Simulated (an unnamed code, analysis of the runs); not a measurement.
# Scatterers in a linear Co chain, part 4 of 6

Wanted: T(E), conductance and thermopower of the chain with each of a few defects.

unnamed code; DFT RPBE, plane waves, PAW; relaxation of a chain's period (the session's first sound run).

So far, conductance of the junction (G₀): step 5 (the open system, 15 atoms, defect Li placed at the side …) 1.11. Also conductance of the lead as this run defines it (G₀): step 3 (bands of the perfect wire) 2.50.

## Step 7: Transmission, 14 atoms, defect one atom moved sideways, not relaxed

This step: DFT RPBE, plane waves, PAW; transmission of a junction in a chain (unnamed code).

System of this step: linear Co chain, one atom moved sideways, not relaxed. The cell holds 14 atoms: 14 Co. Cell: a = 7.500 Å, b = 7.500 Å, c = 31.665 Å, α = 90.0°, β = 90.0°, γ = 90.0°. Regions: held atoms, 8 atoms (8 Co); free atoms, 6 atoms (6 Co). Vacuum lies along a and b. The structure's axis is c.

The transmission is computed for this geometry in the same way.

input.yaml reads:

```yaml
crystal:
  lattice:
    - [7.5, 0.0, 0.0]
    - [0.0, 7.5, 0.0]
    - [0.0, 0.0, 31.6649639327]
  atoms:
    - { symbol: Co, position: [0.5, 0.5, 0.0], spin: 2.1 }
    - { symbol: Co, position: [0.5, 0.5, 0.071428571], spin: 2.1 }
    - { symbol: Co, position: [0.5, 0.5, 0.142857143], spin: 2.1 }
    - { symbol: Co, position: [0.5, 0.5, 0.214285714], spin: 2.1 }
    - { symbol: Co, position: [0.5, 0.5, 0.285714286], spin: 2.1 }
    - { symbol: Co, position: [0.5, 0.5, 0.357142857], spin: 2.1 }
    - { symbol: Co, position: [0.5, 0.5, 0.428571429], spin: 2.1 }
    - { symbol: Co, position: [0.66, 0.5, 0.5], spin: 2.1 }
    - { symbol: Co, position: [0.5, 0.5, 0.571428571], spin: 2.1 }
    - { symbol: Co, position: [0.5, 0.5, 0.642857143], spin: 2.1 }
    - { symbol: Co, position: [0.5, 0.5, 0.714285714], spin: 2.1 }
    - { symbol: Co, position: [0.5, 0.5, 0.785714286], spin: 2.1 }
    - { symbol: Co, position: [0.5, 0.5, 0.857142857], spin: 2.1 }
    - { symbol: Co, position: [0.5, 0.5, 0.928571429], spin: 2.1 }
magnetization:
  spin_polarized: true
kpoints:
  mp_grid: { grid: [1, 1, 4] }
scf:
  occupations: { method: fermi_dirac, width: 0.05 }
hamiltonian:
  xc: rpbe
output:
  transmission:
    e_range: [-2, 2]
    de: 0.035
    kmesh: [1, 1]
    reduced_basis: true
    leads: [[13, 0]]
  dos: { projected: true, e_range: [-4, 3] }
  write_potential: true
  write_density: true
  volumetric_format: npy
```

Started as:

```sh
$ dft run input.yaml --threads 4 --pin off --max-ram 8192MiB --backend cpu --events-out ev --progress --plain --runs-dir out
```

Numbers of over 12 decimals in the logs are rounded to 6 here.

What it wrote:

```text
[...]
Crystal: 14 atoms, lattice volume = 1781.154 Å³
Basis set: ecut = 420 eV, 34801 PW (Γ)
Bands: 161, of which v1, the nominal top of the filled ones, is band 119 counted from 1 (118 counted from 0)
Symmetry: 4 space group operations
[...]
k-points: 3 of 4
[...]
Starting moments: Σ|m| = 29.4 μB on 14 of 14 sites
[...]
SCF iter   1: F=—  HF=-71781.374522 eV  |F-HF|=—  |Δ(HF+E_count)|=         —  Δρ=3.24e-2 (↑3.24e-2 ↓9.16e-3)  dr2=2.16e1  dr2_m=4.61e0  M=33.001 μB ∫|m|=33.175 μB  β_m=0.30  ethr=3.10e-3  ⟨swp⟩=8.5  Hψ=4341  notcnv=0  defer=21
[...]
SCF iter  23: F=-71796.217086 eV  HF=-71796.217086 eV  |F-HF|=3.72e-8  |Δ(HF+E_count)|=   1.22e-9  Δρ=1.21e-6 (↑5.31e-7 ↓1.21e-6)  dr2=3.64e-8  dr2_m=3.01e-9  M=31.574 μB ∫|m|=32.149 μB  ethr=3.03e-11  ⟨swp⟩=12.8  Hψ=4856  notcnv=0
SCF 1 converged in 23 iterations: F = -71796.217086 eV  dr2 = 3.64e-8
[...]
transmission: 80 of 480 steps passed
transmission: 120 of 480 steps passed
[...]
transmission: 480 of 480 steps passed
Symmetry: 2 space group operations
[...]
SCF iter  17: F=-71796.218434 eV  HF=-71796.218434 eV  |F-HF|=6.36e-9  |Δ(HF+E_count)|=  2.91e-11  Δρ=3.09e-7 (↑1.04e-7 ↓3.09e-7)  dr2=6.73e-9  dr2_m=3.43e-10  M=31.580 μB ∫|m|=32.155 μB  ethr=2.82e-12  ⟨swp⟩=1.0  Hψ=2690  notcnv=0
SCF 2 converged in 17 iterations: F = -71796.218434 eV  dr2 = 6.73e-9
[...]
SCF iter   2: F=-71796.218434 eV  HF=-71796.218434 eV  |F-HF|=4.80e-9  |Δ(HF+E_count)|=  1.60e-10  Δρ=2.34e-7 (↑8.48e-8 ↓2.34e-7)  dr2=4.86e-9  dr2_m=1.55e-10  M=31.580 μB ∫|m|=32.155 μB  ethr=2.83e-12  ⟨swp⟩=7.2  Hψ=2564  notcnv=0
SCF 3 converged in 2 iterations: F = -71796.218434 eV  dr2 = 4.86e-9
transmission: 80 of 480 steps passed
transmission: 120 of 480 steps passed
[...]
transmission: 480 of 480 steps passed
Symmetry: 1 space group operations
k-points: 3 of 4 (time reversal used)
[...]
SCF iter   3: F=—  HF=-71796.213443 eV  |F-HF|=—  |Δ(HF+E_count)|=   3.34e-3  Δρ=4.97e-4 (↑3.03e-4 ↓4.97e-4)  dr2=1.30e-2  dr2_m=9.47e-4  M=31.595 μB ∫|m|=32.175 μB  ethr=1.18e-6  ⟨swp⟩=1.0  Hψ=2901  notcnv=0
[...]
SCF converged after 2 iterations
Stability not told: the SCF's own minimisation came to no verdict on its close; the lowest value that the minimisation read is 2.5e-2 (residual 5.6e-2): no lower mode is shown, and none is ruled out
Magnetization: 31.5799 μB (134.7899 up, 103.2101 down)
Absolute magnetization: 32.1553 μB (∫|ρ↑−ρ↓|, with the PAW one-centre terms)
[...]
Per-site moments (μB) at R_I (Å): [(2.100944, 0.932986), (2.095144, 0.932986), (2.101602, 0.932986), (2.097954, 0.932986), (2.085553, 0.932986), (2.118567, 0.932986), (2.098353, 0.932986), (2.135338, 1.056166), (2.098353, 0.932986), (2.118567, 0.932986), (2.085553, 0.932986), (2.097954, 0.932986), (2.101602, 0.932986), (2.095144, 0.932986)]
Free energy (F): -71796.218434 eV
[...]
Internal energy: -71796.100126 eV  (E = F + TS)
E sigma→0 (E₀):  -71796.159280 eV
Entropy (-TS):   -0.118308 eV (-8.451 meV/atom)
Fermi energy:    -2.202800 eV
[...]
--- Band table (eV; the first three rows and the last of 6) ---
  k-point 0 ↑: bands = [... 115 lower, -3.8752, -3.8747, -3.8723, -3.8588, -3.8380, -3.8006, -3.7823, -3.6398, ... 38 higher]
  k-point 1 ↑: bands = [... 115 lower, -3.8754, -3.8746, -3.8725, -3.8588, -3.8329, -3.8064, -3.7759, -3.7234, ... 38 higher]
  k-point 2 ↑: bands = [... 115 lower, -3.8754, -3.8731, -3.8671, -3.8589, -3.8538, -3.8122, -3.8055, -3.7499, ... 38 higher]
  k-point 2 ↓: bands = [... 115 lower, -1.4991, -1.4904, -1.4634, -1.4481, -1.4456, -1.4385, -1.4323, -1.4123, ... 38 higher]
--- Transmission ---
  basis      : 497 plane waves across, 40 finite elements along
  points     : 1, standing for a mesh of 1 x 1
[...]
filled         : 5.1 meV over the level at which it is neutral
    channels       : 1.000000e0 up, 4.000000e0 down
[...]
junction   : crystal 0 to crystal 0, 0.44 to 29.84 Å
    transmission   : 9.400399e-1 up, 1.566985e0 down
[...]
conductance    : 1.7333e14 S/m² at 300 K (1.7338e14 on every other energy)
[...]
resistance     : 8.0043e-4 Ω µm² beyond half of each lead's own
```

Run time: 36 min. Hardware: 4 threads of Intel Xeon Platinum 8259CL at 2.50GHz (Skylake/Cascade Lake), shared host; peak memory 5.7 GiB.

This step gave:

```yaml
energy_at_zero_smearing: -71796.1593 eV
total_moment: 31.58 μB
absolute_moment: 32.16 μB
transmission_at_the_energy_nearest_the_fermi_level_spin_up: 0.9400
transmission_at_the_energy_nearest_the_fermi_level_spin_down: 1.567
step_of_the_lead_s_hamiltonian: 14.6 meV
conductance_of_the_junction: 1.258 G₀
```

Transmission against energy, zero at the Fermi level:

| energy (eV) | spin up | spin down |
| --- | --- | --- |
| -2.000 | 2.06 | 0.919 |
| -1.895 | 2.09 | 0.957 |
| -1.825 | 2.14 | 0.974 |
| -1.790 | 2.07 | 0.981 |
| -1.685 | 2.07 | 0.994 |
| -1.615 | 1.73 | 0.999 |
| -1.510 | 1.39 | 0.999 |
| -1.405 | 1.26 | 1.01 |
| -1.300 | 1.11 | 1.02 |
| -1.195 | 1.03 | 1.03 |
| -1.090 | 0.996 | 1.02 |
| -0.985 | 1.000 | 1.05 |
| -0.915 | 0.998 | 1.15 |
| -0.810 | 0.994 | 1.74 |
| -0.705 | 0.988 | 2.18 |
| -0.600 | 0.981 | 2.22 |
| -0.495 | 0.974 | 1.89 |
| -0.390 | 0.966 | 1.59 |
| -0.285 | 0.960 | 1.45 |
| -0.215 | 0.955 | 1.45 |
| -0.110 | 0.948 | 1.48 |
| -0.005 | 0.940 | 1.57 |
| 0.100 | 0.931 | 1.70 |
| 0.205 | 0.921 | 1.94 |
| 0.310 | 0.908 | 2.25 |
| 0.415 | 0.893 | 2.44 |
| 0.485 | 0.882 | 2.40 |
| 0.590 | 0.863 | 2.27 |
| 0.695 | 0.841 | 2.15 |
| 0.765 | 0.825 | 2.76 |
| 0.800 | 0.817 | 2.05 |
| 0.905 | 0.788 | 1.41 |
| 1.010 | 0.756 | 1.06 |
| 1.115 | 0.718 | 0.958 |
| 1.185 | 0.689 | 0.894 |
| 1.290 | 0.638 | 0.841 |
| 1.395 | 0.574 | 0.801 |
| 1.500 | 0.492 | 0.767 |
| 1.605 | 0.385 | 0.733 |
| 1.710 | 0.247 | 0.696 |
| 1.815 | 0.0900 | 0.652 |
| 1.885 | 0.0119 | 0.614 |

The open channels of the lead by energy, zero at the Fermi level:

| energy (eV) | spin up | spin down |
| --- | --- | --- |
| -2.00 | 4 | 1 |
| -1.90 | 5 | 1 |
| -1.79 | 5 | 1 |
| -1.69 | 5 | 1 |
| -1.58 | 5 | 1 |
| -1.48 | 4 | 2 |
| -1.37 | 4 | 3 |
| -1.23 | 4 | 3 |
| -1.12 | 2 | 3 |
| -1.02 | 1 | 3 |
| -0.92 | 1 | 3 |
| -0.81 | 1 | 5 |
| -0.70 | 1 | 5 |
| -0.60 | 1 | 5 |
| -0.49 | 1 | 5 |
| -0.39 | 1 | 5 |
| -0.28 | 1 | 5 |
| -0.18 | 1 | 4 |
| -0.07 | 1 | 4 |
| -0.01 | 1 | 4 |
| 0.07 | 1 | 4 |
| 0.17 | 1 | 4 |
| 0.28 | 1 | 4 |
| 0.38 | 1 | 5 |
| 0.48 | 1 | 5 |
| 0.59 | 1 | 5 |
| 0.69 | 1 | 5 |
| 0.80 | 1 | 5 |
| 0.91 | 1 | 5 |
| 1.01 | 1 | 5 |
| 1.11 | 1 | 1 |
| 1.22 | 1 | 1 |
| 1.36 | 1 | 1 |
| 1.47 | 1 | 1 |
| 1.57 | 1 | 1 |
| 1.68 | 1 | 1 |
| 1.78 | 1 | 1 |
| 1.89 | 1 | 1 |
| 1.99 | 3 | 1 |

Projected DOS an atom over height of the atomic layer and energy from the Fermi level. Layers: Co Co Co Co Co Co Co Co Co Co Co Co Co Co (hydrogen named only where alone); broadened by a Gaussian of 0.15 eV, since few k-points sample the long cell.

Values in states/eV, 22 rows by 14 columns, each cell a mean:
```
0.24 0.32 0.38 0.29 0.21 0.23 0.29 0.33 0.29 0.23 0.21 0.29 0.38 0.32
1.33 1.51 1.45 1.47 1.48 1.00 0.89 1.19 0.89 1.00 1.48 1.47 1.45 1.51
3.12 3.38 3.21 3.36 3.67 2.99 2.77 2.86 2.77 2.99 3.67 3.36 3.21 3.38
2.80 2.44 2.55 2.52 2.34 3.16 3.02 2.53 3.02 3.16 2.34 2.52 2.55 2.44
1.18 1.08 1.15 1.16 0.94 1.33 1.67 1.71 1.67 1.33 0.94 1.16 1.15 1.08
0.98 0.93 0.98 0.99 0.92 0.81 1.30 1.37 1.30 0.81 0.92 0.99 0.98 0.93
0.94 1.32 0.96 1.19 1.25 0.74 1.39 1.55 1.39 0.74 1.25 1.19 0.96 1.32
2.22 2.43 2.28 2.29 2.58 1.78 2.03 2.97 2.03 1.78 2.58 2.29 2.28 2.43
3.77 3.49 3.76 3.56 3.55 3.78 3.61 3.83 3.61 3.78 3.55 3.56 3.76 3.49
2.33 2.08 2.22 2.27 1.94 2.39 2.51 2.36 2.51 2.39 1.94 2.27 2.22 2.08
2.53 2.55 2.66 2.60 2.50 2.59 1.92 1.33 1.92 2.59 2.50 2.60 2.66 2.55
3.30 3.36 3.05 3.30 3.69 3.44 2.37 1.98 2.37 3.44 3.69 3.30 3.05 3.36
3.88 4.17 3.94 3.98 3.94 3.63 3.76 4.10 3.76 3.63 3.94 3.98 3.94 4.17
2.73 2.62 2.89 2.64 2.64 3.08 3.79 4.21 3.79 3.08 2.64 2.64 2.89 2.62
1.60 1.63 1.57 1.61 1.69 1.52 2.38 3.00 2.38 1.52 1.69 1.61 1.57 1.63
1.48 1.40 1.41 1.44 1.63 1.02 1.90 2.24 1.90 1.02 1.63 1.44 1.41 1.40
2.74 2.89 2.79 2.92 2.85 2.18 2.69 2.90 2.69 2.18 2.85 2.92 2.79 2.89
3.39 3.10 3.43 3.14 2.80 4.05 3.58 2.86 3.58 4.05 2.80 3.14 3.43 3.10
1.99 1.97 1.92 1.86 2.06 2.70 1.76 1.26 1.76 2.70 2.06 1.86 1.92 1.97
1.15 1.02 1.11 1.29 1.11 1.05 0.76 0.60 0.76 1.05 1.11 1.29 1.11 1.02
0.44 0.39 0.46 0.45 0.24 0.35 0.39 0.24 0.39 0.35 0.24 0.45 0.46 0.39
0.04 0.26 0.41 0.13 0.07 0.36 0.31 0.13 0.31 0.36 0.07 0.13 0.41 0.26
```
Columns: height of the atomic layer (Å) from 0 to 29.4; rows upwards: energy from the Fermi level (eV) from -3.98 to 1.47.

Site moment by atom:

| atom | site moment (μB) |
| --- | --- |
| Co1 | 2.10 |
| Co2 | 2.10 |
| Co3 | 2.10 |
| Co4 | 2.10 |
| Co5 | 2.09 |
| Co6 | 2.12 |
| Co7 | 2.10 |
| Co8 | 2.14 |
| Co9 | 2.10 |
| Co10 | 2.12 |
| Co11 | 2.09 |
| Co12 | 2.10 |
| Co13 | 2.10 |
| Co14 | 2.10 |

The conductance is 1.26 G₀, with 1 spin-up and 4 spin-down channels open in the lead. The lead's Hamiltonian steps by 14.6 meV, which the program lets pass, though it counts in the error estimate.

## Step 8: Conductance and thermopower from T(E), 14 atoms

This step: Landauer integrals over the computed T(E), interpolated linearly between its energies (analysis of the runs above).

This step gave:

* conductance at 300 K, interpolated from T(E): 1.259 G₀
* thermopower at 300 K: -2.826 μV/K
* Lorenz number over L0: 1.006
* spin polarisation of the transmission: -25.18 %

T(E) held rigid; rough near sharp steps of T(E). Table of conductance at 300 K by shift of the leads' level:

| shift of the leads' level (eV) | conductance at 300 K (G₀) |
| --- | --- |
| -1.6 | 1.34 |
| -1.4 | 1.13 |
| -1.2 | 1.04 |
| -1.0 | 1.03 |
| -0.8 | 1.37 |
| -0.6 | 1.49 |
| -0.4 | 1.30 |
| -0.2 | 1.20 |
| 0.0 | 1.26 |
| 0.2 | 1.43 |
| 0.4 | 1.65 |
| 0.6 | 1.58 |
| 0.8 | 1.49 |
| 1.0 | 0.929 |
| 1.2 | 0.785 |
| 1.4 | 0.684 |
| 1.6 | 0.561 |

T(E) held rigid; rough near sharp steps of T(E). The thermopower at 300 K by shift of the leads' level:

| shift of the leads' level (eV) | thermopower at 300 K (μV/K) |
| --- | --- |
| -1.6 | 10.0 |
| -1.4 | 4.14 |
| -1.2 | 1.61 |
| -1.0 | -2.92 |
| -0.8 | -12.1 |
| -0.6 | -0.698 |
| -0.4 | 6.45 |
| -0.2 | -0.0658 |
| 0.0 | -2.83 |
| 0.2 | -6.44 |
| 0.4 | -1.44 |
| 0.6 | 1.42 |
| 0.8 | 10.5 |
| 1.0 | 9.51 |
| 1.2 | 5.23 |
| 1.4 | 5.61 |
| 1.6 | 9.72 |

The two levels move by half the bias each and T(E) is held rigid. Current from the zero-bias T(E) against bias:

| bias (V) | current from the zero-bias T(E) (μA) |
| --- | --- |
| 0.000 | 0 |
| 0.100 | 9.76 |
| 0.200 | 19.6 |
| 0.300 | 29.5 |
| 0.400 | 39.5 |
| 0.500 | 49.9 |
| 0.600 | 60.5 |
| 0.700 | 71.4 |
| 0.800 | 82.7 |
| 0.900 | 94.2 |
| 1.000 | 106 |
| 1.100 | 118 |
| 1.200 | 130 |
| 1.300 | 142 |
| 1.400 | 153 |
| 1.500 | 165 |
| 1.600 | 176 |
| 1.700 | 187 |
| 1.800 | 196 |
| 1.900 | 205 |
| 2.000 | 212 |

The thermopower is -2.83 μV/K. The Lorenz ratio is 1.01, where the Wiedemann-Franz law gives 1. Moving the level by up to 0.1 eV either way gives -4.6 to -1.9 μV/K.

[end of part 4 of 6]

[Logs are printed without paths, hosts, clocks, repeated set-up lines and the standing remarks that a program may print on its own settings, such as how far it seeks lower states.]

[Hosts, paths, dates, database ids (printed as entryN), source tags and the programs' standing remarks are cut or masked in the printed files.]
